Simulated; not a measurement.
# Is ZrCuPt in the AlB2 type a stable metal?

Question: is the lattice of ZrCuPt in the AlB2 type stable, and if so, what are its coupling constant and resistivity?

Method: DFT PBE, scalar-relativistic, plane waves, PAW; PAW set soft_1.

The structure was built from a prototype and need not be the compound's stable phase.

## 1. Set-up

The structure is hexagonal, space group P-6m2 (No. 187). Conventional cell: a = 3.804 Å, b = 3.804 Å, c = 3.994 Å, α = 90.00°, β = 90.00°, γ = 120.00°. Zr has 6 Pt at 2.97 Å and 6 Cu at 2.97 Å nearest. Nearest to Cu lie 3 Pt at 2.20 Å and 6 Zr at 2.97 Å. Pt has 3 Cu at 2.20 Å and 6 Zr at 2.97 Å nearest. Farther neighbours are not listed.

As a file:

```cif
data_structure
_symmetry_space_group_name_H-M 'P 1'
_symmetry_Int_Tables_number 1
_cell_length_a 3.8043
_cell_length_b 3.8043
_cell_length_c 3.9945
_cell_angle_alpha 90.000
_cell_angle_beta 90.000
_cell_angle_gamma 120.000
_cell_volume 50.07
loop_
_atom_site_label
_atom_site_type_symbol
_atom_site_fract_x
_atom_site_fract_y
_atom_site_fract_z
_atom_site_occupancy
Zr1 Zr 0.00000 0.00000 0.00000 1
Cu2 Cu 0.33333 0.66667 0.50000 1
Pt3 Pt 0.66667 0.33333 0.50000 1
```

## 2. Rough relaxation

Large forces or a large pressure at the start call for a first relaxation with loose thresholds.

Contents of input.yaml:

```yaml
crystal:
  lattice:
    - [3.80428, 0.0, 0.0]
    - [-1.90214, 3.2946, 0.0]
    - [0.0, 0.0, 3.99449]
  atoms:
    - { symbol: Zr, position: [0.0, 0.0, 0.0] }
    - { symbol: Cu, position: [0.33333333, 0.66666667, 0.5] }
    - { symbol: Pt, position: [0.66666667, 0.33333333, 0.5] }
kpoints:
  mp_grid: { grid: [6, 6, 6] }
hamiltonian:
  xc: pbe
  pseudopotentials: { kind: paw, paw: { folder: soft_1 } }
scf:
  occupations: { method: gaussian, width: 0.1 }
output:
  forces: true
  stress: true
  eigenvalues: true
relax:
  adjacent_minimum: "off"
  f_tol: 0.05
  max_steps: 80
  cell: { stress_tol: 0.5 }
```

The run is started by

```
$ dft run input.yaml --threads 4 --pin off --max-ram 12288MiB --backend cpu --events-out ev --progress --plain --runs-dir out
```

Numbers of over 12 decimals in the logs are rounded to 6 here.

Output:

```text
The last accepted step is kept in <dir> (removed where the run ends without a failure and the disk answers)
Engine: dft, aarch64-unknown-linux-gnu
Pseudopotentials: kind: paw
Pseudopotential: Zr, paw, valence charge 12, recommended cutoff 420 eV (normal), soft_1/Zr.paw
Pseudopotential: Cu, paw, valence charge 19, recommended cutoff 420 eV (normal), soft_1/Cu.paw
Pseudopotential: Pt, paw, valence charge 18, recommended cutoff 420 eV (normal), soft_1/Pt.paw
Functional definition: PBE
  parameter kappa = 0.804
  parameter beta = 0.066725
  exchange = pbe_x(kappa = kappa, mu = beta*pi^2/3)
  correlation = pbe_c(beta = beta)
Crystal: 3 atoms, lattice volume = 50.065 Å³
Basis set: ecut = 420 eV, 985 PW (Γ), exchange–correlation on 54×54×54 points (8 copies of the dense FFT grid, shifted against one another)
Bands: 30, of which v1, the nominal top of the filled ones, is band 25 counted from 1 (24 counted from 0)
Symmetry: 12 space group operations
Space group: P-6m2 (ITA 187), of the structure as read, at distance tolerance 3.7e-5 Å
k-points: 28 of 216 (time reversal used)
Non-local potential: Zr, projectors of the file, l = 0: 3, l = 1: 2, l = 2: 2, l = 3: 1
Non-local potential: Cu, projectors of the file, l = 0: 3, l = 1: 2, l = 2: 3, l = 3: 1
Non-local potential: Pt, projectors of the file, l = 0: 3, l = 1: 2, l = 2: 2, l = 3: 1
PAW form: soft (Blöchl's): semilocal exchange-correlation on the pseudo side does not see the compensation charge
PAW one-centre angular grid: Zr, 590 points (default); XC on 64 Gauss nodes
PAW one-centre angular grid: Cu, 590 points (default); XC on 64 Gauss nodes
PAW one-centre angular grid: Pt, 590 points (default); XC on 64 Gauss nodes
Initial density: superposition of atomic densities (chi_scale 0.1, normalization cell, long waves kept (reshape's long-wave potential 0.00 eV rms))
Initial wavefunctions: pseudopotential atomic-orbital guess
Functional: x = pbe(κ = 0.804, μ = 0.219515), c = pbe(β = 0.066725)
SCF iter   1: F=—  HF=-23340.967697 eV  |F-HF|=—  |Δ(HF+E_count)|=         —  Δρ=3.64e-1  dr2=8.20e1  ethr=3.10e-3  ⟨swp⟩=4.6  Hψ=2817  notcnv=0
preconditioner: auto → Kerker (q_TF=auto, 2.719 Å⁻¹)  [metal: Δε(μ)=0.007 eV  Ē_g=5.057 eV  σ=0.100 eV  W_gap=0.04  n_scr=20 (ndim 8)  ℏωp=26.2 eV  f_vac=0.000  D(μ)=4.50/eV (n_scr^D=58)]
SCF iter   2: F=—  HF=-23335.476291 eV  |F-HF|=—  |Δ(HF+E_count)|=    5.49e0  Δρ=1.53e-1  dr2=1.96e1  ethr=3.10e-3  ⟨swp⟩=2.0  Hψ=1866  notcnv=0  defer=7
SCF iter   3: F=—  HF=-23333.731281 eV  |F-HF|=—  |Δ(HF+E_count)|=    1.75e0  Δρ=4.70e-2  dr2=1.76e0  ethr=3.10e-3  ⟨swp⟩=2.3  Hψ=1463  notcnv=0  defer=11
SCF iter   4: F=—  HF=-23333.599113 eV  |F-HF|=—  |Δ(HF+E_count)|=   1.32e-1  Δρ=1.43e-2  dr2=2.30e-1  ethr=3.10e-3  ⟨swp⟩=2.1  Hψ=1057  notcnv=0  defer=10
SCF iter   5: F=—  HF=-23333.569431 eV  |F-HF|=—  |Δ(HF+E_count)|=   2.97e-2  Δρ=9.95e-3  dr2=4.37e-2  ethr=4.69e-4  ⟨swp⟩=2.2  Hψ=1185  notcnv=0  defer=13
SCF iter   6: F=—  HF=-23333.563994 eV  |F-HF|=—  |Δ(HF+E_count)|=   5.44e-3  Δρ=3.20e-3  dr2=5.95e-3  ethr=8.92e-5  ⟨swp⟩=2.0  Hψ=1055  notcnv=0  defer=13
SCF iter   7: F=—  HF=-23333.563472 eV  |F-HF|=—  |Δ(HF+E_count)|=   5.22e-4  Δρ=1.67e-3  dr2=9.02e-4  ethr=1.21e-5  ⟨swp⟩=2.1  Hψ=1192  notcnv=0  defer=12
SCF iter   8: F=—  HF=-23333.563471 eV  |F-HF|=—  |Δ(HF+E_count)|=   9.31e-7  Δρ=5.45e-4  dr2=8.71e-5  ethr=1.84e-6  ⟨swp⟩=2.7  Hψ=1349  notcnv=0  defer=12
SCF iter   9: F=—  HF=-23333.563478 eV  |F-HF|=—  |Δ(HF+E_count)|=   6.95e-6  Δρ=7.96e-5  dr2=4.65e-6  ethr=1.78e-7  ⟨swp⟩=2.4  Hψ=1287  notcnv=0  defer=12
SCF iter  10: F=—  HF=-23333.563498 eV  |F-HF|=—  |Δ(HF+E_count)|=   1.97e-5  Δρ=2.20e-5  dr2=2.85e-7  ethr=9.48e-9  ⟨swp⟩=1.6  Hψ=909  notcnv=0  defer=12
SCF iter  11: F=-23333.563498 eV  HF=-23333.563498 eV  |F-HF|=6.20e-9  |Δ(HF+E_count)|=   3.52e-8  Δρ=4.60e-6  dr2=1.50e-8  ethr=2.04e-10  ⟨swp⟩=6.4  Hψ=3066  notcnv=0
SCF 1 converged in 11 iterations: F = -23333.563498 eV  dr2 = 1.50e-8
  greatest PAW one-centre occupation: 1.000 electrons in one spin orbital (limit 2), on the Pt atom at site 2 (counted from 0), in its partial waves of l = 0
relax step   1: F+E_penalty+E_count = -23333.56349778 eV  Δ(F+E_penalty+E_count) = +0.000e0 eV  max|allowed force component| = 9.329e-17 eV/Å  Δτ_max = 0.0000 Å  P = +24.644 GPa  Ω = 50.065 Å³  (11 SCF iters, dr2 threshold 1.00e-7 eV, accepted)
Crystal: 3 atoms, lattice volume = 53.956 Å³
Basis set: ecut = 420 eV, 1057 PW (Γ), exchange–correlation on 54×54×54 points (8 copies of the dense FFT grid, shifted against one another)
Initial density: handed on by an earlier stage of this run
Initial wavefunctions: those handed on with the density
iter 1 solved again at ethr=1.12e-3 eV; its pass at ethr=3.10e-3 eV (dr2=5.48e-1 eV) is discarded
SCF iter   1: F=—  HF=-23334.520498 eV  |F-HF|=—  |Δ(HF+E_count)|=         —  Δρ=2.72e-2  dr2=5.53e-1  ethr=1.12e-3  ⟨swp⟩=1.0  Hψ=4433  notcnv=0
preconditioner: auto → Kerker (q_TF=auto, 2.685 Å⁻¹)  [metal: Δε(μ)=0.054 eV  Ē_g=10.616 eV  σ=0.100 eV  W_gap=0.30  n_scr=20 (ndim 8)  ℏωp=28.1 eV  f_vac=0.000  D(μ)=4.15/eV (n_scr^D=58)]
SCF iter   2: F=—  HF=-23334.461475 eV  |F-HF|=—  |Δ(HF+E_count)|=   5.90e-2  Δρ=8.17e-3  dr2=9.12e-2  ethr=1.12e-3  ⟨swp⟩=2.0  Hψ=979  notcnv=0
SCF iter   3: F=—  HF=-23334.446061 eV  |F-HF|=—  |Δ(HF+E_count)|=   1.54e-2  Δρ=5.31e-3  dr2=2.45e-2  ethr=1.86e-4  ⟨swp⟩=2.2  Hψ=1262  notcnv=0  defer=1
SCF iter   4: F=—  HF=-23334.443485 eV  |F-HF|=—  |Δ(HF+E_count)|=   2.58e-3  Δρ=1.97e-3  dr2=1.24e-3  ethr=5.00e-5  ⟨swp⟩=1.8  Hψ=1002  notcnv=0  defer=1
SCF iter   5: F=—  HF=-23334.443443 eV  |F-HF|=—  |Δ(HF+E_count)|=   4.16e-5  Δρ=1.07e-3  dr2=3.15e-4  ethr=2.54e-6  ⟨swp⟩=2.0  Hψ=1200  notcnv=0  defer=1
SCF iter   6: F=—  HF=-23334.443534 eV  |F-HF|=—  |Δ(HF+E_count)|=   9.10e-5  Δρ=1.55e-4  dr2=8.20e-6  ethr=6.43e-7  ⟨swp⟩=2.0  Hψ=1115  notcnv=0  defer=1
SCF iter   7: F=—  HF=-23334.443529 eV  |F-HF|=—  |Δ(HF+E_count)|=   5.70e-6  Δρ=3.23e-5  dr2=7.10e-7  ethr=1.67e-8  ⟨swp⟩=2.0  Hψ=1211  notcnv=0  defer=1
SCF iter   8: F=-23334.443529 eV  HF=-23334.443529 eV  |F-HF|=1.66e-8  |Δ(HF+E_count)|=   1.41e-8  Δρ=1.14e-5  dr2=5.74e-8  ethr=6.12e-10  ⟨swp⟩=6.1  Hψ=3064  notcnv=0
SCF 2 converged in 8 iterations: F = -23334.443529 eV  dr2 = 5.74e-8
relax step   2: F+E_penalty+E_count = -23334.44352868 eV  Δ(F+E_penalty+E_count) = -8.800e-1 eV  max|allowed force component| = 9.560e-17 eV/Å  Δτ_max = 0.0000 Å  P = +4.852 GPa  Ω = 53.956 Å³  energy of the carried Pulay correction = -1.887e-3 eV  (8 SCF iters, dr2 threshold 3.00e-7 eV, accepted)
[...]
[... from here on, the SCF cycles and remarks between the steps are left out ...]
relax step   4: F+E_penalty+E_count = -23335.15710250 eV  Δ(F+E_penalty+E_count) = -2.916e-1 eV  max|allowed force component| = 1.974e-16 eV/Å  Δτ_max = 0.0000 Å  P = +0.867 GPa  Ω = 52.771 Å³  energy of the carried Pulay correction = -1.725e-3 eV  (7 SCF iters, dr2 threshold 3.00e-7 eV, accepted)
relax step   5: F+E_penalty+E_count = -23335.33963218 eV  Δ(F+E_penalty+E_count) = -1.825e-1 eV  max|allowed force component| = 6.785e-17 eV/Å  Δτ_max = 0.0000 Å  P = +0.921 GPa  Ω = 51.621 Å³  energy of the carried Pulay correction = -1.378e-3 eV  (7 SCF iters, dr2 threshold 3.00e-7 eV, accepted)
relax step   6: F+E_penalty+E_count = -23335.45549802 eV  Δ(F+E_penalty+E_count) = -1.159e-1 eV  max|allowed force component| = 6.168e-17 eV/Å  Δτ_max = 0.0000 Å  P = +1.040 GPa  Ω = 50.425 Å³  energy of the carried Pulay correction = -9.983e-4 eV  (8 SCF iters, dr2 threshold 3.00e-7 eV, accepted)
relax step   7: F+E_penalty+E_count = -23335.49471358 eV  Δ(F+E_penalty+E_count) = -3.922e-2 eV  max|allowed force component| = 1.850e-16 eV/Å  Δτ_max = 0.0000 Å  P = +0.431 GPa  Ω = 49.846 Å³  energy of the carried Pulay correction = -8.318e-4 eV  (8 SCF iters, dr2 threshold 3.00e-7 eV, accepted)
relax step   8: F+E_penalty+E_count = -23335.50686300 eV  Δ(F+E_penalty+E_count) = -1.215e-2 eV  max|allowed force component| = 1.881e-16 eV/Å  Δτ_max = 0.0000 Å  P = +3.747 GPa  Ω = 47.987 Å³  energy of the carried Pulay correction = -1.006e-4 eV  (7 SCF iters, dr2 threshold 3.00e-7 eV, accepted)
relax step   9: F+E_penalty+E_count = -23335.51571247 eV  Δ(F+E_penalty+E_count) = -8.849e-3 eV  max|allowed force component| = 6.168e-17 eV/Å  Δτ_max = 0.0000 Å  P = -2.103 GPa  Ω = 49.891 Å³  energy of the carried Pulay correction = -9.496e-4 eV  (8 SCF iters, dr2 threshold 3.00e-7 eV, accepted)
relax step  10: F+E_penalty+E_count = -23335.52183359 eV  Δ(F+E_penalty+E_count) = -6.121e-3 eV  max|allowed force component| = 9.252e-17 eV/Å  Δτ_max = 0.0000 Å  P = -0.031 GPa  Ω = 49.201 Å³  energy of the carried Pulay correction = -6.394e-4 eV  (7 SCF iters, dr2 threshold 3.00e-7 eV, accepted)
relax step  11: F+E_penalty+E_count = -23335.56223820 eV  Δ(F+E_penalty+E_count) = -4.040e-2 eV  max|allowed force component| = 9.252e-17 eV/Å  Δτ_max = 0.0000 Å  P = +1.454 GPa  Ω = 49.201 Å³  stress off target by 2.39e0 GPa  SCF on the basis re-selected at this cell (its energy is not comparable with the rows above)  (8 SCF iters)
relax step  12: F+E_penalty+E_count = -23335.56987088 eV  Δ(F+E_penalty+E_count) = -7.633e-3 eV  max|allowed force component| = 1.295e-16 eV/Å  Δτ_max = 0.0000 Å  P = +0.372 GPa  Ω = 49.400 Å³  energy of the carried Pulay correction = -8.330e-5 eV  (6 SCF iters, dr2 threshold 3.00e-7 eV, accepted)
relax step  13: F+E_penalty+E_count = -23335.57028224 eV  Δ(F+E_penalty+E_count) = -4.114e-4 eV  max|allowed force component| = 1.480e-16 eV/Å  Δτ_max = 0.0000 Å  P = +0.006 GPa  Ω = 49.476 Å³  energy of the carried Pulay correction = -1.139e-4 eV  (6 SCF iters, dr2 threshold 3.00e-7 eV, accepted)
iter 1 solved again at ethr=3.78e-8 eV; its pass at ethr=3.10e-3 eV (dr2=1.85e-5 eV) is discarded
SCF iter   1: F=—  HF=-23335.570283 eV  |F-HF|=—  |Δ(HF+E_count)|=         —  Δρ=2.85e-4  dr2=9.19e-7  ethr=3.78e-8  ⟨swp⟩=3.0  Hψ=5180  notcnv=0
preconditioner: auto → none  [insulator: Δε(μ)=0.106 eV  Ē_g=10.714 eV  σ=0.100 eV  W_gap=0.52  n_scr=8 (ndim 8)  ℏωp=29.4 eV  f_vac=0.000  D(μ)=2.92/eV (n_scr^D=32)  ε∞_Penn≈8.5]
SCF iter   2: F=—  HF=-23335.570363 eV  |F-HF|=—  |Δ(HF+E_count)|=   8.01e-5  Δρ=1.43e-4  dr2=2.37e-7  ethr=1.88e-9  ⟨swp⟩=1.0  Hψ=840  notcnv=0
SCF iter   3: F=—  HF=-23335.570392 eV  |F-HF|=—  |Δ(HF+E_count)|=   2.89e-5  Δρ=1.01e-5  dr2=1.89e-8  ethr=4.84e-10  ⟨swp⟩=2.0  Hψ=1121  notcnv=0
iter 4 did not close the SCF: its close was put off for the readings that it lacked (scf_convergence_deferred on its scf_iter line)
SCF iter   4: F=-23335.570392 eV  HF=-23335.570392 eV  |F-HF|=3.67e-9  |Δ(HF+E_count)|=   3.70e-8  Δρ=1.84e-6  dr2=1.80e-10  ethr=3.87e-11  ⟨swp⟩=2.0  Hψ=1455  notcnv=0
iter 5 did not close the SCF: its close was put off for the readings that it lacked (scf_convergence_deferred on its scf_iter line)
SCF iter   5: F=-23335.570392 eV  HF=-23335.570392 eV  |F-HF|=1.46e-11  |Δ(HF+E_count)|=   3.74e-9  Δρ=2.13e-7  dr2=1.02e-11  ethr=1.00e-12  ⟨swp⟩=2.3  Hψ=1340  notcnv=0
SCF iter   6: F=-23335.570392 eV  HF=-23335.570392 eV  |F-HF|=0.00e0  |Δ(HF+E_count)|=  2.18e-11  Δρ=4.36e-8  dr2=2.96e-13  ethr=1.00e-12  ⟨swp⟩=1.0  Hψ=1792  notcnv=0
SCF 14 converged in 6 iterations: F = -23335.570392 eV  dr2 = 2.96e-13
relax step  14: F+E_penalty+E_count = -23335.57039175 eV  Δ(F+E_penalty+E_count) = -1.095e-4 eV  max|allowed force component| = 1.172e-16 eV/Å  Δτ_max = 0.0000 Å  P = +0.003 GPa  Ω = 49.476 Å³  stress off target by 9.23e-2 GPa  SCF on the basis re-selected at this cell (its energy is not comparable with the rows above)  (6 SCF iters)
basis re-selected at this cell: Δ(F+E_penalty+E_count) = -1.095e-4 eV, ΔP = -0.003 GPa vs the last step (what re-selecting the basis moved, of the pressure what is left beyond the Pulay correction that the steps carried, after the strain that the cell walked since its last selection, with what the two solves' SCF thresholds leave and, on support functions, any second-order correction that the steps lacked; it is no m [...]
SCF converged after 6 iterations
Free energy (F): -23335.570392 eV
Harris-Foulkes:  -23335.570392 eV  (|F-HF|=0.00e0)
Internal energy: -23335.555813 eV  (E = F + TS)
E sigma→0 (E₀):  -23335.563102 eV
Entropy (-TS):   -0.014579 eV (-4.860 meV/atom)
Fermi energy:    17.533032 eV
--- Per-component energies (eV) ---
  E_band       = -633.450110
  E_kinetic    = 1175.311918
  E_local      = -7402.132202  (includes V_loc(G=0)·N_el)
  E_nonlocal   = 1166.739768
  E_hartree    = 3063.075339
  E_xc         = -457.182160
  E_vxc        = -544.789994  (∫ρ·V_xc dr)
  E_paw        = -14263.047469  (= ΣΔE_a)
  E_vpaw       = -1154.732269  (= ΣTr[D̂ρ^β])
  E_aug_tail   = 0.001991  (compensation charges beyond the density's cutoff)
  E_ewald      = -6618.322997
  E_smearing   = -0.014579  (= −TS)
  E_closure    = 0.000000  (closes the sum)
  Σ components = -23335.570392   (vs F -23335.570392, Δ=0.00e0)
--- Forces (eV/Å), atoms counted from 1 ---
  atom   1  Zr     0.00000000     0.00000000    -0.00000000
  atom   2  Cu     0.00000000    -0.00000000    -0.00000000
  atom   3  Pt    -0.00000000    -0.00000000     0.00000000
  max |Σ_I F_I| component: 1.57e-16 eV/Å
--- Stress (GPa, compression-positive) ---
       -0.041104      -0.000000      -0.000000
       -0.000000      -0.041104       0.000000
       -0.000000       0.000000       0.092348
  P = ⅓ Tr σ = 0.0034 GPa (0.034 kbar)
--- Band table (eV; the first three rows and the last of 28) ---
  k-point 0: bands = [... 21 lower, 15.7657, 15.7657, 16.6987, 16.8125, 16.8125, 21.7985, 21.7985, 22.0735, ... 1 higher]
  k-point 1: bands = [... 21 lower, 15.4515, 15.4515, 17.7228, 17.8553, 17.8553, 20.7343, 20.7343, 22.2248, ... 1 higher]
  k-point 2: bands = [... 21 lower, 15.1610, 15.7352, 19.2556, 19.2556, 19.2793, 20.0160, 20.0160, 22.7685, ... 1 higher]
  k-point 27: bands = [... 21 lower, 16.3224, 16.3307, 17.6109, 17.8058, 18.1830, 19.6205, 22.0096, 22.2299, ... 1 higher]
--- Relaxed structure (12 steps of the walk, 12 accepted, 2 SCFs on fresh bases) ---
  F+E_penalty+E_count = -23335.57039175 eV   max|allowed force component| = 1.172e-16 eV/Å   (the final SCF, on the basis selected at the relaxed cell)
  cell:  # Å, volume = 49.4760 Å³
    - [4.468490, 0, 0.0]
    - [-2.234245, 3.869826, 0.0]
    - [0.0, 0.0, 2.861163]
  atoms:
    - { symbol: Zr, position: [0, 0, 0.0] }
    - { symbol: Cu, position: [0.333333, 0.666667, 0.5] }
    - { symbol: Pt, position: [0.666667, 0.333333, 0.5] }
```

The job ended after 32 s (4 threads of Arm Neoverse N1, shared host; peak memory 0.41 GiB; 1.9 min of CPU time).

The steps of the relaxation:

```
step  energy less that of the first step (eV)  largest force component (eV/Å)  pressure (GPa)  volume (Å³)
   1                                   0.0000                          0.0000           24.64        50.07
   2                                  -0.8800                          0.0000            4.85        53.96
   3                                  -1.3020                          0.0000            1.83        53.64
   4                                  -1.5936                          0.0000            0.87        52.77
   5                                  -1.7761                          0.0000            0.92        51.62
   6                                  -1.8920                          0.0000            1.04        50.43
   7                                  -1.9312                          0.0000            0.43        49.85
   8                                  -1.9434                          0.0000            3.75        47.99
   9                                  -1.9522                          0.0000           -2.10        49.89
  10                                  -1.9583                          0.0000           -0.03        49.20
 11*                                  -1.9987                          0.0000            1.45        49.20
  12                                  -2.0064                          0.0000            0.37        49.40
  13                                  -2.0068                          0.0000            0.01        49.48
 14*                                  -2.0069                          0.0000            0.00        49.48
```

Relaxation steps marked * repeat the geometry before them on a plane-wave basis chosen anew for their cell, so energy and pressure can jump there.

The run keeps the 12 symmetry operations that it works with, so distortions that break them were not tested.

```
     cell as run  before  after   change
           a (Å)   3.804  4.468  +17.5 %
           b (Å)   3.804  4.468  +17.5 %
           c (Å)   3.994  2.861  -28.4 %
volume (Å³/atom)   16.69  16.49   -1.2 %
```

Final coordinates:

```cif
data_structure
_symmetry_space_group_name_H-M 'P 1'
_symmetry_Int_Tables_number 1
_cell_length_a 4.4685
_cell_length_b 4.4685
_cell_length_c 2.8612
_cell_angle_alpha 90.000
_cell_angle_beta 90.000
_cell_angle_gamma 120.000
_cell_volume 49.48
loop_
_atom_site_label
_atom_site_type_symbol
_atom_site_fract_x
_atom_site_fract_y
_atom_site_fract_z
_atom_site_occupancy
Zr1 Zr 0.00000 0.00000 0.00000 1
Cu2 Cu 0.33333 0.66667 0.50000 1
Pt3 Pt 0.66667 0.33333 0.50000 1
```

Numbers from this step:

```
pressure          : 0.003380 GPa
volume per atom   : 16.49 Å³/atom
metallic on mesh  : yes
gap on the k-mesh : 0 eV
```

The largest force is now zero by symmetry and the largest stress component 0.092 GPa.

(Part 1 of 3 ends here.)

[Logs are printed without paths, hosts, clocks, repeated set-up lines and the standing remarks that a program may print on its own settings, such as how far it seeks lower states.]

[Hosts, paths, dates, database ids (printed as entryN), source tags and the programs' standing remarks are cut or masked in the printed files.]
